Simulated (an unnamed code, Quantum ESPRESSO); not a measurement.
# Quantum ESPRESSO and the unnamed code on the carriers of BaCaS2 (invented, CuAu-ordered zincblende type), part 2 of 5

How far can the band-edge numbers of BaCaS2 (invented, CuAu-ordered zincblende type) be trusted? Compute them twice, with different programs.

Quantum ESPRESSO 7.5 and the unnamed code; DFT PBE, scalar-relativistic, plane waves, SG15 norm-conserving pseudopotentials (the session's first sound run).

So far. Step 2 (Ground state, Quantum ESPRESSO): At this level the gap is 2.47 eV on the k-mesh of the self-consistent run, which can miss the band edges.

**3. Bands over the whole zone, Quantum ESPRESSO**

Transport needs the bands over the whole zone. They are solved at fixed density on 12×12×10 points, with empty bands.

Contents of nscf.in:

```
&CONTROL
  verbosity = 'high'
  calculation = 'nscf'
  prefix      = 'x'
  outdir      = './tmp'
  pseudo_dir  = './pseudo'
/
&SYSTEM
  nbnd = 26
  ibrav       = 0
  nat         = 4
  ntyp        = 3
  ecutwfc     = 60.0
  occupations = 'fixed'
/
&ELECTRONS
  diago_full_acc = .true.
  diago_thr_init = 1.0d-9
  conv_thr         = 1.0d-12
  mixing_beta      = 0.7
  electron_maxstep = 100
/
ATOMIC_SPECIES
 Ca     40.0780  Ca.upf
 Ba    137.3270  Ba.upf
 S      32.0600  S.upf
CELL_PARAMETERS angstrom
     4.745840652    0.000000000    0.000000000
     0.000000000    4.745840652    0.000000000
     0.000000000    0.000000000    6.547623763
ATOMIC_POSITIONS crystal
 Ca     0.000000000   0.000000000   0.000000000
 Ba     0.500000000   0.500000000   0.500000000
 S      0.000000000   0.500000000   0.215389768
 S      0.500000000   0.000000000   0.784610232
K_POINTS automatic
 12 12 10 0 0 0
```

The run is started by

```bash
$ OMP_NUM_THREADS=1 mpirun -n 4 pw.x -nk 4 -in nscf.in > nscf.out
```

Output:

```text
[banner, memory and clock lines left out]
Program PWSCF v.7.5

     Atomic positions and unit cell read from directory:
     ./tmp/x.save/

     Message from routine setup:
     using ibrav=0 with symmetry is DISCOURAGED, use correct ibrav instead

     G-vector sticks info

     bravais-lattice index     =            0
     lattice parameter (alat)  =       8.9683  a.u.
     unit-cell volume          =     995.1914 (a.u.)^3
     number of atoms/cell      =            4
     number of atomic types    =            3
     number of electrons       =        32.00
     number of Kohn-Sham states=           26
     kinetic-energy cutoff     =      60.0000  Ry
     charge density cutoff     =     240.0000  Ry
     Exchange-correlation= PBE
                           (   1   4   3   4   0   0   0)

     celldm(1)=   8.968339  celldm(2)=   0.000000  celldm(3)=   0.000000
     celldm(4)=   0.000000  celldm(5)=   0.000000  celldm(6)=   0.000000

     crystal axes: (cart. coord. in units of alat)
               a(1) = (   1.000000   0.000000   0.000000 )
               a(2) = (   0.000000   1.000000   0.000000 )
               a(3) = (   0.000000   0.000000   1.379655 )

     reciprocal axes: (cart. coord. in units 2 pi/alat)
               b(1) = (  1.000000  0.000000  0.000000 )
               b(2) = (  0.000000  1.000000  0.000000 )
               b(3) = (  0.000000  0.000000  0.724819 )

     PseudoPot. # 1 for Ca read from file:
     ./pseudo/Ca.upf
     Pseudo is Norm-conserving, Zval = 10.0
     Using radial grid of  602 points,  6 beta functions with:
                l(1) =   0
                l(2) =   0
                l(3) =   1
                l(4) =   1
                l(5) =   2
                l(6) =   2

     PseudoPot. # 2 for Ba read from file:
     ./pseudo/Ba.upf
     Pseudo is Norm-conserving, Zval = 10.0
     Using radial grid of  602 points,  8 beta functions with:
                l(1) =   0
                l(2) =   0
                l(3) =   1
                l(4) =   1
                l(5) =   2
                l(6) =   2
                l(7) =   3
                l(8) =   3

     PseudoPot. # 3 for S  read from file:
     ./pseudo/S.upf
     Pseudo is Norm-conserving, Zval =  6.0
     Using radial grid of  602 points,  4 beta functions with:
                l(1) =   0
                l(2) =   0
                l(3) =   1
                l(4) =   1

     atomic species   valence    mass     pseudopotential
     Ca               10.00    40.07800     Ca( 1.00)
     Ba               10.00   137.32700     Ba( 1.00)
     S                 6.00    32.06000     S ( 1.00)

      8 Sym. Ops. (no inversion) found

   Cartesian axes

     site n.     atom                  positions (alat units)
         1        Ca     tau(   1) = (   0.0000000   0.0000000   0.0000000  )
         2        Ba     tau(   2) = (   0.5000000   0.5000000   0.6898276  )
         3        S      tau(   3) = (   0.0000000   0.5000000   0.2971636  )
         4        S      tau(   4) = (   0.5000000   0.0000000   1.0824916  )

   Crystallographic axes

     site n.     atom                  positions (cryst. coord.)
         1        Ca     tau(   1) = (  0.0000000  0.0000000  0.0000000  )
         2        Ba     tau(   2) = (  0.5000000  0.5000000  0.5000000  )
         3        S      tau(   3) = (  0.0000000  0.5000000  0.2153898  )
         4        S      tau(   4) = (  0.5000000  0.0000000  0.7846102  )

     number of k points=   168
                       cart. coord. in units 2pi/alat
        k(    1) = (   0.0000000   0.0000000   0.0000000), wk =   0.0013889
        k(    2) = (   0.0000000   0.0000000   0.0724819), wk =   0.0027778
        k(    3) = (   0.0000000   0.0000000   0.1449638), wk =   0.0027778
        k(    4) = (   0.0000000   0.0000000   0.2174456), wk =   0.0027778
        k(    5) = (   0.0000000   0.0000000   0.2899275), wk =   0.0027778
        k(    6) = (   0.0000000   0.0000000  -0.3624094), wk =   0.0013889
        [...]

                       cryst. coord.
        k(    1) = (   0.0000000   0.0000000   0.0000000), wk =   0.0013889
        k(    2) = (   0.0000000   0.0000000   0.1000000), wk =   0.0027778
        k(    3) = (   0.0000000   0.0000000   0.2000000), wk =   0.0027778
        k(    4) = (   0.0000000   0.0000000   0.3000000), wk =   0.0027778
        k(    5) = (   0.0000000   0.0000000   0.4000000), wk =   0.0027778
        k(    6) = (   0.0000000   0.0000000  -0.5000000), wk =   0.0013889
        [...]

     Dense  grid:    62529 G-vectors     FFT dimensions: (  45,  45,  64)

     The potential is recalculated from file :
     ./tmp/x.save/charge-density

     Starting wfcs are random

     Band Structure Calculation
     Davidson diagonalization with overlap

     Computing kpt #:     1  of    42 on this pool

     Computing kpt #:     2  of    42 on this pool
     c_bands:  1 eigenvalues not converged

     Computing kpt #:     3  of    42 on this pool
     c_bands:  1 eigenvalues not converged

     Computing kpt #:     4  of    42 on this pool

     Computing kpt #:     5  of    42 on this pool

     Computing kpt #:     6  of    42 on this pool

     Computing kpt #:     7  of    42 on this pool

     Computing kpt #:     8  of    42 on this pool
     c_bands:  1 eigenvalues not converged

     Computing kpt #:     9  of    42 on this pool

     Computing kpt #:    10  of    42 on this pool

     Computing kpt #:    11  of    42 on this pool

     Computing kpt #:    12  of    42 on this pool

     Computing kpt #:    13  of    42 on this pool

     Computing kpt #:    14  of    42 on this pool

     Computing kpt #:    15  of    42 on this pool
     c_bands:  1 eigenvalues not converged

     Computing kpt #:    16  of    42 on this pool

[...]
Computing kpt #:    35  of    42 on this pool

     Computing kpt #:    36  of    42 on this pool

     Computing kpt #:    37  of    42 on this pool

     Computing kpt #:    38  of    42 on this pool

     Computing kpt #:    39  of    42 on this pool

     Computing kpt #:    40  of    42 on this pool

     Computing kpt #:    41  of    42 on this pool

     Computing kpt #:    42  of    42 on this pool
     c_bands:  1 eigenvalues not converged

     ethr =  1.00E-09,  avg # of iterations = 92.8

     End of band structure calculation

          k = 0.0000 0.0000 0.0000 (  7767 PWs)   bands (ev):

   -36.1379 -22.8040 -17.2160 -17.1317 -17.1317  -8.5171  -8.0659  -8.0659
    -7.0098  -6.1907   1.8383   2.4485   2.4485   2.5255   2.8662   2.8662
     5.8803   6.5094   7.9068   8.2512   8.5000   9.3365   9.3365   9.5047
    10.1563  10.1734

          k = 0.0000 0.0000 0.0725 (  7791 PWs)   bands (ev):

   -36.1379 -22.8040 -17.2159 -17.1317 -17.1317  -8.5231  -8.0659  -8.0659
    -6.9928  -6.2004   1.8403   2.4438   2.4438   2.4902   2.8687   2.8687
     5.9655   6.5331   7.9190   8.2694   8.4941   9.3685   9.3685   9.4657
    10.1866  10.1903

          k = 0.0000 0.0000 0.1450 (  7767 PWs)   bands (ev):

   -36.1379 -22.8040 -17.2159 -17.1317 -17.1317  -8.5384  -8.0659  -8.0659
    -6.9468  -6.2280   1.8482   2.3992   2.4318   2.4318   2.8751   2.8751
     6.1963   6.6180   7.8577   8.3219   8.5720   9.3610   9.4601   9.4601
    10.2304  10.2304

          k = 0.0000 0.0000 0.2174 (  7810 PWs)   bands (ev):

   -36.1379 -22.8040 -17.2159 -17.1317 -17.1317  -8.5567  -8.0658  -8.0658
    -6.8854  -6.2673   1.8659   2.2852   2.4175   2.4175   2.8823   2.8823
     6.4945   6.8066   7.6499   8.4016   8.7661   9.2210   9.5964   9.5964
     9.8471  10.2611

     [... levels at further points cut ...]
          k =-0.5000-0.5000-0.3624 (  7816 PWs)   bands (ev):

   -36.1370 -22.7866 -17.2081 -17.1532 -17.1532  -8.5651  -8.5651  -8.0786
    -6.3185  -6.3185   1.8905   2.0658   2.5761   2.6957   2.9301   2.9301
     6.6351   6.6351   7.0672   8.3087   8.5294   9.4375   9.4375   9.6876
    10.0356  10.5227

     highest occupied, lowest unoccupied level (ev):     3.4116    5.8803

     XML data file, pseudopotentials, collected wavefunctions
```

Numbers from this step:

```yaml
gap_on_the_band_mesh: 2.469 eV
```

(Continued in part 3 of 5.)

[Launcher and loader lines and one remark on files are left out of these logs.]

[Logs are printed without paths, hosts, clocks, repeated set-up lines and the standing remarks that a program may print on its own settings, such as how far it seeks lower states.]

[Hosts, paths, dates, database ids (printed as entryN), source tags and the programs' standing remarks are cut or masked in the printed files.]
